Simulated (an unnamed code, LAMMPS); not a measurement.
# Gaps and forces of glassy 75SrO-25TiO2 (mol %) (63 atoms) up the ladder of functionals, part 3 of 3

Wanted: a ladder of functionals for glassy 75SrO-25TiO2 (mol %) (63 atoms) at one geometry.

unnamed code; Kohn-Sham DFT, PBE, PAW (set soft_2), plane waves.

The cell: 21 Sr, 7 Ti and 35 O. The quench rate of 25 K/ps is orders of magnitude faster than experiment. The starting topology of bonds comes from the classical model. Only the Γ point is sampled, in a cell whose shortest periodic width is 10 Å.

So far. Step 7 (Functional PBE0): Forces differ from the reference by 146 meV/Å r.m.s., 19 % of their size; the pressure by -3.3 GPa and the gap by +2.1 eV. It took 2.7 min and 21 cycles; the reference's time can't be set against it, since the two runs asked for unlike analyses. Step 8 (Functional PBEsol): Forces differ from the reference by 82 meV/Å r.m.s., 11 % of their size; the pressure by -4.1 GPa and the gap by -0.097 eV.

## Step 9: Functional B3LYP

B3LYP mixes in a fifth of exact exchange at all ranges, with LYP correlation.

This step: Kohn-Sham DFT, B3LYP, PAW (set soft_2), plane waves (unnamed code).

File input.yaml:

```yaml
crystal:
  lattice:
    - [9.9912, 0.0, 0.0]
    - [0.0, 9.9912, 0.0]
    - [0.0, 0.0, 9.9912]
  atoms:
    [... the 63 atom lines of step 3 ...]
kpoints:
  mp_grid: { grid: [1, 1, 1] }
hamiltonian:
  xc: b3lyp
scf:
  occupations: { method: fermi_dirac, width: 0.05 }
output:
  forces: true
  stress: true
  populations: true
  dos:
    method: { smearing: { sigma: 0.08 } }
    de: 0.1
    projected: { site_lists: { O: [O], Sr: [Sr], Ti: [Ti] } }
  eigenvalues: true
```

The run is started by

```sh
$ dft run input.yaml --threads 4 --pin off --max-ram 8192MiB --backend cpu --events-out ev --progress --plain --runs-dir out
```

Numbers of over 12 decimals in the logs are rounded to 6 here.

The log of the run:

```text
[...]
Crystal: 63 atoms, lattice volume = 997.362 Å³
Basis set: ecut = 420 eV, 19549 PW (Γ), exchange–correlation on 144×144×144 points (8 copies of the dense FFT grid, shifted against one another)
Bands: 315, of which v1, the nominal top of the filled ones, is band 252 counted from 1 (251 counted from 0)
Symmetry: 1 space group operations
[...]
k-points: 1
[...]
SCF iter   1: F=—  HF=-112179.851950 eV  |F-HF|=—  |Δ(HF+E_count)|=         —  Δρ=1.67e-2  dr2=2.23e0  ethr=1.77e-3  ⟨swp⟩=15.0  Hψ=1703  notcnv=0
[...]
SCF iter   5: F=—  HF=-112179.391583 eV  |F-HF|=—  |Δ(HF+E_count)|=   1.74e-3  Δρ=7.14e-4  dr2=4.18e-3  ethr=1.74e-6  ⟨swp⟩=6.0  Hψ=710  notcnv=0  defer=3
SCF iter   6: F=-112179.391762 eV  HF=-112179.391642 eV  |F-HF|=1.20e-4  |Δ(HF+E_count)|=   5.90e-5  Δρ=2.91e-4  dr2=4.47e-4  ethr=8.29e-7  ⟨swp⟩=4.0  Hψ=641  notcnv=0  defer=3
SCF 1 stopped early in 6 iterations: F = -112179.391762 eV  dr2 = 4.47e-4
[...]
Exchange kernel: α = 0.2000, full range, Wigner–Seitz truncation, v(0) = 3421.1978 eV·Å³, q-mesh 1×1×1, nearest image of the exchange supercell L = 9.99 Å, pair-density grid 48×48×48, without the augmentation charges, whose exchange is taken in its separable form (sized by the pseudopotential files, 72×72×72 at the most)
Frozen-core exchange: fock
SCF iter   1: F=—  HF=-112234.753693 eV  |F-HF|=—  |Δ(HF+E_count)|=         —  Δρ=1.56e-2  dr2=3.88e0  ethr=8.87e-7  ⟨swp⟩=14.0  Hψ=1905  notcnv=0
[...]
SCF iter   7: F=—  HF=-112233.997153 eV  |F-HF|=—  |Δ(HF+E_count)|=   2.86e-3  Δρ=2.82e-4  dr2=8.99e-4  ethr=1.26e-7  ⟨swp⟩=4.0  Hψ=876  notcnv=0
SCF iter   8: F=-112233.996900 eV  HF=-112233.996934 eV  |F-HF|=3.44e-5  |Δ(HF+E_count)|=   2.19e-4  Δρ=6.55e-5  dr2=5.66e-5  ethr=1.26e-7  ⟨swp⟩=3.0  Hψ=674  notcnv=0
SCF 2 stopped early in 8 iterations: F = -112233.996900 eV  dr2 = 5.66e-5
[...]
hybrid outer 1: dexx = +2.186e-1 eV, tail = 2.55e-4 eV
[...]
Frozen-core exchange: fock
SCF iter   1: F=—  HF=-112233.994631 eV  |F-HF|=—  |Δ(HF+E_count)|=         —  Δρ=7.55e-5  dr2=5.25e-5  ethr=2.53e-7  ⟨swp⟩=11.0  Hψ=860  notcnv=0
[...]
SCF iter   6: F=—  HF=-112233.994624 eV  |F-HF|=—  |Δ(HF+E_count)|=   1.50e-7  Δρ=2.64e-6  dr2=5.94e-8  ethr=6.16e-12  ⟨swp⟩=8.0  Hψ=1027  notcnv=0  defer=5
SCF iter   7: F=-112233.994624 eV  HF=-112233.994624 eV  |F-HF|=5.12e-9  |Δ(HF+E_count)|=   1.21e-8  Δρ=7.50e-7  dr2=6.69e-9  ethr=6.16e-12  ⟨swp⟩=5.0  Hψ=709  notcnv=0
SCF 3 converged in 7 iterations: F = -112233.994624 eV  dr2 = 6.69e-9
[...]
Free energy (F): -112233.994624 eV
Frozen-core exchange: fock
[...]
Internal energy: -112233.994624 eV  (E = F + TS)
E sigma→0 (E₀):  -112233.994624 eV
Fermi energy:    9.367000 eV
[...]
Σ components = -112233.994624   (vs F -112233.994624, Δ=1.46e-11)
--- Forces (eV/Å), atoms counted from 1 ---
  atom   1  Sr     0.06993922     0.13618171     0.69029565
  atom   2  Sr    -0.61541062     0.47957983     0.13100717
  atom   3  Sr     0.95880042    -0.36956390    -0.36797426
  atom   4  Sr    -0.49545459    -0.59637352     0.99914778
[...]
atom  63  O     -0.19624766    -0.32256729     0.24763738
  max |Σ_I F_I| component: 1.42e-4 eV/Å
--- Stress (GPa, compression-positive) ---
       -1.351353       1.050535      -0.259196
        1.050535       0.063513      -1.152476
       -0.259196      -1.152476      -0.934207
  P = ⅓ Tr σ = -0.7407 GPa (-7.407 kbar)
--- Band table (eV) ---
[...]
--- Löwdin populations: 63 sites ---
  site symbol       q [e]
     0     Sr      8.2913
     1     Sr      8.2834
     2     Sr      8.2961
[...]
62      O      7.3911
  spilling = 0.012775 (of n_electrons = 504.000000)
```

It took 2.4 min on 4 threads of Arm Neoverse V2, shared host; peak memory 2.5 GiB; 9.1 min of CPU time.

Forces differ from the reference by 85 meV/Å r.m.s., 11 % of their size; the pressure by -0.29 GPa and the gap by +1.8 eV. It took 2.4 min and 21 cycles; the reference's time can't be set against it, since the two runs asked for unlike analyses.

## Step 10: Cost against change

Each row is set against the plane-wave reference (Kohn-Sham DFT, PBE, PAW (set soft_2), plane waves; r.m.s. force component 0.761 eV/Å). Times are for 4 threads of Arm Neoverse V2, shared host. The reference's time includes grids, which some other runs skip.

```csv
run,"Δ force, r.m.s. (meV/Å)",share of r.m.s. force (%),Δ pressure (GPa),Δ gap (eV),cycles,time,host memory (GiB)
reference,-,-,-,-,11,12 s,1.2
functional HSE06,145,19.1,-3.25,1.38,21,2.7 min,2.7
functional r2SCAN (500 eV),61.0,8.02,-2.60,0.448,11,31 s,2.5
functional LDA,161,21.2,-7.72,-0.172,11,11 s,1.1
functional PBE0,146,19.2,-3.32,2.13,21,2.7 min,2.7
functional PBEsol,82.3,10.8,-4.10,-0.0969,12,12 s,1.2
functional B3LYP,84.9,11.2,-0.289,1.78,21,2.4 min,2.5
```

## Step 11: The reference in detail

With the settings judged, the reference run is read for its physics.

Length of the force by element:

```csv
element,coordination,atoms,mean length of the force (eV/Å),spread,least,most
O,all,35,1.32,0.642,0.197,2.64
Sr,all,21,0.988,0.440,0.203,1.89
Ti,all,7,1.03,0.506,0.265,1.84
```

Density of states as counts of states in windows of 1 eV (from the Fermi level), total and the larger projections:

```csv
from (eV),to (eV),total,O p,Ti d,Sr s
-10,-6,0.0,0.0,0.0,0.0
-6,-5,10.5,7.6,2.0,0.3
-5,-4,54.6,41.6,8.3,1.7
-4,-3,56.3,48.6,2.9,1.3
-3,-2,67.3,61.8,1.1,0.9
-2,-1,21.3,20.1,0.3,0.1
-1,1,0.0,0.0,0.0,0.0
1,2,15.8,1.7,9.0,2.1
2,3,40.3,5.0,20.1,3.3
3,4,40.4,3.5,7.6,4.4
```

The curve was stored every 0.100 eV, coarse against its broadening of 0.08 eV, so these counts are rough.

Between -26 and -10 eV lie 196 more states.

The stored curve holds about 406 of the 504 electrons; the rest, give or take the few that broadening carries across the Fermi level, lie in deeper levels below its range.

The levels nearest the highest filled one (over half full), pooled over k-points and spins:

```csv
level less the highest filled one (eV),occupation
-0.367,2
-0.283,2
-0.252,2
-0.130,2
-0.0724,2
0,2
2.80,0
2.89,0
3.13,0
3.17,0
3.25,0
3.26,0
```

Electrostatic potential energy in the bc plane at fractional x = 0.892, with atoms of Sr and Ti and O within 0.2 Å of it. With pseudopotentials it is smooth inside the atoms' cores, unlike the true potential.

Ten even steps from '_' (-64 eV) to '@' (12 eV), each cell a mean:
```
@@@@@@@@@@@@@@@@@@%%**==--**%%@@@@@@@@%%##%%%%@@@@@@@@@@
@@@@@@@@@@@@@@@@@@##::____..##@@@@@@@@%%@@@@@@@@@@@@@@@@
@@@@@@@@@@@@@@@@@@##..______**%%@@@@@@@@@@@@@@@@@@@@@@@@
@@@@%%%%%%@@@@@@@@%%++::..==%%@@@@@@@@@@@@@@@@@@@@@@@@@@
@@%%%%##%%%%@@@@@@@@%%####%%%%@@@@@@@@@@@@%%####%%@@@@@@
@@%%%%##%%%%@@@@@@@@@@@@@@@@@@@@@@@@@@@@%%++::::++%%@@@@
@@@@%%%%%%@@@@@@@@@@@@@@@@@@@@@@@@@@@@%%**..____..##@@@@
@@@@@@@@@@@@@@@@@@@@@@@@@@@@@@%%%%%%%%%%##::____::##@@@@
%%%%@@@@@@@@@@@@@@@@@@@@@@@@%%####%%%%%%%%**====##%%@@@@
====%%@@@@@@@@@@@@@@@@@@@@@@%%####%%%%@@@@@@%%%%@@@@@@**
--==##@@@@@@%%@@@@@@@@@@@@@@%%%%%%%%@@@@@@@@@@@@@@@@@@**
####@@@@@@%%##%%%%@@@@@@@@@@@@@@@@@@@@@@##**##@@@@@@@@%%
%%@@@@@@@@%%####%%@@@@@@****%%@@@@@@@@%%++--++%%%%******
**@@@@@@@@%%%%%%%%@@@@##==--++@@@@@@@@@@**==**%%**======
**%%@@@@@@@@%%%%@@@@@@%%++==##@@@@@@@@@@@@%%@@%%++======
####**##@@@@@@@@@@@@@@@@@@@@@@@@@@@@@@@@@@@@@@@@##++==++
%%++--==%%@@@@%%%%##%%%%@@@@@@@@@@%%%%%%@@@@@@@@%%%%##%%
@@**==++%%@@@@##--..::**%%@@@@@@@@%%%%%%@@@@@@@@@@@@@@@@
@@@@%%%%@@@@%%++______--##@@@@@@@@@@@@@@@@@@%%##%%@@@@@@
@@@@@@@@@@@@%%++______--%%@@@@@@@@@@@@@@@@@@++--++%%@@@@
@@@@@@@@@@@@@@##==::--##%%@@@@@@@@@@@@@@@@%%++--++%%@@@@
@@@@@@@@@@@@@@@@%%%%%%%%@@@@@@@@@@@@@@@@%%%%%%##%%@@@@@@
@@@@@@@@@@@@@@@@@@@@@@@@@@@@@@@@@@@@@@%%####%%@@@@@@@@@@
@@@@@@@@@@@@@@@@@@@@%%%%%%%%@@@@@@@@@@##****%%@@@@@@@@@@
```
Columns run along b (10.0 Å; values clipped at the 3rd and 97th percentile), rows up along c (10.0 Å). Atoms in or near the plane, at fractional coordinates: Sr at (0.33, 0.20), Sr at (0.42, 0.90), Ti at (0.93, 0.40), O at (0.46, 0.42), O at (0.83, 0.16), O at (0.08, 0.29).

Valence density in the bc plane at fractional x = 0.892, with atoms of Sr and Ti and O within 0.2 Å of it. It is the smooth field of the valence electrons, not physical close to the nuclei.

Values in e/Å³, 13 rows by 16 columns, each cell a mean:
```
0.1 0.1 0.4 0.8 0.4 0.6 1.9 1.8 0.4 0.1 0.6 1.0 0.4 0.2 0.3 0.2
0.1 0.1 0.2 0.2 0.1 0.8 2.3 2.2 0.6 0.1 0.3 0.4 0.2 0.2 0.3 0.2
0.1 0.4 0.4 0.1 0.1 0.2 0.6 0.5 0.1 0.0 0.1 0.2 0.7 0.8 0.3 0.1
0.1 0.3 0.3 0.1 0.2 0.5 0.3 0.1 0.1 0.1 0.1 0.6 2.3 2.4 0.9 0.1
1.2 0.4 0.1 0.1 0.3 0.6 0.3 0.1 0.4 0.6 0.2 0.3 1.4 1.6 0.5 0.5
5.0 1.4 0.2 0.1 0.2 0.1 0.1 0.1 0.4 0.5 0.2 0.2 0.4 0.2 0.2 1.6
1.0 0.4 0.2 0.6 0.6 0.2 0.5 1.5 0.6 0.1 0.2 1.8 3.5 0.9 0.6 1.0
0.9 0.2 0.2 0.3 0.3 0.2 1.4 5.1 1.8 0.2 0.2 1.3 2.4 1.0 5.4 6.7
1.4 3.0 1.0 0.2 0.1 0.2 0.4 0.9 0.4 0.1 0.2 0.2 0.2 0.3 2.4 3.1
1.3 4.1 1.4 0.2 1.1 2.0 1.2 0.2 0.1 0.1 0.3 0.2 0.2 0.4 0.2 0.2
0.2 0.3 0.2 0.2 1.7 2.2 1.8 0.2 0.1 0.2 0.1 0.2 1.5 4.1 1.2 0.1
0.0 0.0 0.1 0.1 0.4 0.9 0.4 0.1 0.2 0.3 0.2 0.2 1.1 2.6 0.8 0.1
0.1 0.1 0.3 0.4 0.2 0.1 0.2 0.2 0.1 0.2 0.3 0.9 0.7 0.2 0.1 0.1
```
Columns run along b (10.0 Å), rows up along c (10.0 Å). Atoms in or near the plane, at fractional coordinates: Sr at (0.33, 0.20), Sr at (0.42, 0.90), Ti at (0.93, 0.40), O at (0.46, 0.42), O at (0.83, 0.16), O at (0.08, 0.29).

The largest share in the top eV of filled states is O p (97 % of the projected weight), and in the lowest eV of empty states Ti d (71 % of the projected weight).

## Step 12: Structure statistics

Bonds and neighbours are counted at the geometry of the runs.

Density 4.55 g/cm³, 15.83 Å³ an atom.

Pair distribution functions g(r), in bins of 0.2 Å:

```csv
r (Å),total,O-O,O-Sr,O-Ti,Sr-Sr,Sr-Ti,Ti-Ti
1.70,0.32,0.00,0.00,2.57,0.00,0.00,0.00
1.90,1.09,0.00,0.00,8.90,0.00,0.00,0.00
2.10,0.52,0.00,0.00,4.20,0.00,0.00,0.00
2.30,0.26,0.00,0.48,0.66,0.00,0.00,0.00
2.50,1.82,0.30,4.59,0.26,0.00,0.00,0.00
2.70,1.99,2.59,3.13,0.23,0.00,0.00,0.00
2.90,1.41,2.33,1.42,0.00,1.06,0.00,3.85
3.10,0.73,1.16,0.78,0.00,0.73,0.00,0.00
3.30,1.11,1.24,0.59,0.29,1.31,4.42,0.00
3.50,0.89,0.81,0.40,0.26,2.67,1.96,1.30
3.70,0.76,0.76,0.39,0.24,1.46,2.17,2.40
3.90,0.91,1.08,0.61,0.74,1.05,1.78,1.10
4.10,0.89,0.90,0.42,1.26,1.83,1.30,0.00
4.30,0.74,0.84,0.59,0.43,0.88,1.29,0.86
4.50,0.85,0.58,0.90,1.19,0.53,1.74,0.00
4.70,1.04,0.85,1.07,1.83,1.05,0.49,0.00
4.90,1.44,1.35,1.74,1.28,1.21,1.13,0.00
```

Bonds by pair of elements; cutoffs follow the first minimum of g(r), held within bounds set by covalent radii, and pairs that aren't listed don't count as bonded:

```csv
pair A-B,cutoff (Å),bonds,mean length (Å),spread (Å),shortest (Å),B about A,A about B
O-Sr,3.23,137,2.69,0.203,2.38,3.91,6.52
O-Ti,2.64,40,1.99,0.175,1.76,1.14,5.71
```

The cutoff for O-Sr falls short of the minimum of g(r), so counts run low and odd coordinations can be artefacts.

How many atoms have how many bonded neighbours:

```csv
element,mean,3,4,5,6,7,8
O,5.06,1,8,16,8,2,0
Sr,6.52,0,0,3,7,8,3
Ti,5.71,0,1,0,6,0,0
```

For some of the pairs, g(r) has its first main peak near 2.8 Å (O-O), 2.6 Å (O-Sr), 1.9 Å (O-Ti) and 3.4 Å (Sr-Ti).

The surroundings of O39, which bears the longest force, nearest first, numbered as they follow in the input and with coordinates relative to it.

```csv
atom,x,y,z,distance (Å),bonds,Fx,Fy,Fz (eV/Å)
O39,0.00,0.00,0.00,0.00,5,0.24,-2.17,-1.49
Ti25,0.00,1.49,1.00,1.80,6,0.09,-0.23,-0.09
O36,-1.59,0.86,1.77,2.53,5,-1.01,-0.38,0.84
Sr11,-0.62,-1.75,1.74,2.55,8,0.30,0.13,-0.12
Sr1,-0.78,-1.83,-1.68,2.60,5,0.09,0.13,0.64
O29,1.86,1.90,-0.15,2.66,6,0.60,0.20,-0.72
O55,-1.01,2.54,-0.56,2.79,4,0.41,0.98,1.13
O37,1.26,0.68,2.40,2.80,7,0.75,-0.17,0.52
Sr4,2.94,-0.34,0.35,2.98,7,-0.49,-0.59,0.93
O61,1.87,-1.88,-1.46,3.03,5,-0.17,1.61,-1.40
O48,-2.10,0.20,-2.27,3.10,4,-0.72,-1.57,-0.28
Sr5,2.03,0.61,-2.33,3.15,7,-0.64,0.20,-0.14
Ti22,-1.56,1.91,-2.15,3.27,4,-0.51,-0.67,0.69
```

The column of bonds counts only the pairs O-Sr within 3.23 Å, O-Ti within 2.64 Å; other neighbours, such as metal atoms beside each other in a compound, aren't counted, and periodic images can show an atom twice.

## Step 13: Outcome

```json
{
 "free energy per atom": "-1775.7142 eV/atom",
 "pressure": "-0.4519 GPa",
 "r.m.s. force component": "0.7609 eV/Å",
 "gap (highest filled to lowest empty level)": "2.803 eV",
 "wall time of the 7 DFT runs": "8.8 min"
}
```

In words: In order of size, the gap is 2.63 eV (LDA), 2.71 eV (PBEsol), 2.80 eV (PBE), 3.25 eV (r2SCAN), 4.19 eV (HSE06), 4.59 eV (B3LYP) and 4.93 eV (PBE0). Among the changes of functional, dispersion, potentials or spin set against this reference, functional LDA moves the forces most, by 161 meV/Å r.m.s. (21 %). The gap changes by +1.38 eV with HSE06.

The highest filled and lowest empty levels differ by 2.80 eV (at Γ alone); a semilocal functional tends to put such gaps too low. In a disordered cell it changes from sample to sample, and tail or defect levels can set it.

What to keep in mind: The force components of 0.76 eV/Å r.m.s. reflect the temperature of the frame as well as the gap between the generating potential and DFT. The pressure of a single frame lacks the kinetic term.

[Logs are printed without paths, hosts, clocks, repeated set-up lines and the standing remarks that a program may print on its own settings, such as how far it seeks lower states.]

[Hosts, paths, dates, database ids (printed as entryN), source tags and the programs' standing remarks are cut or masked in the printed files.]
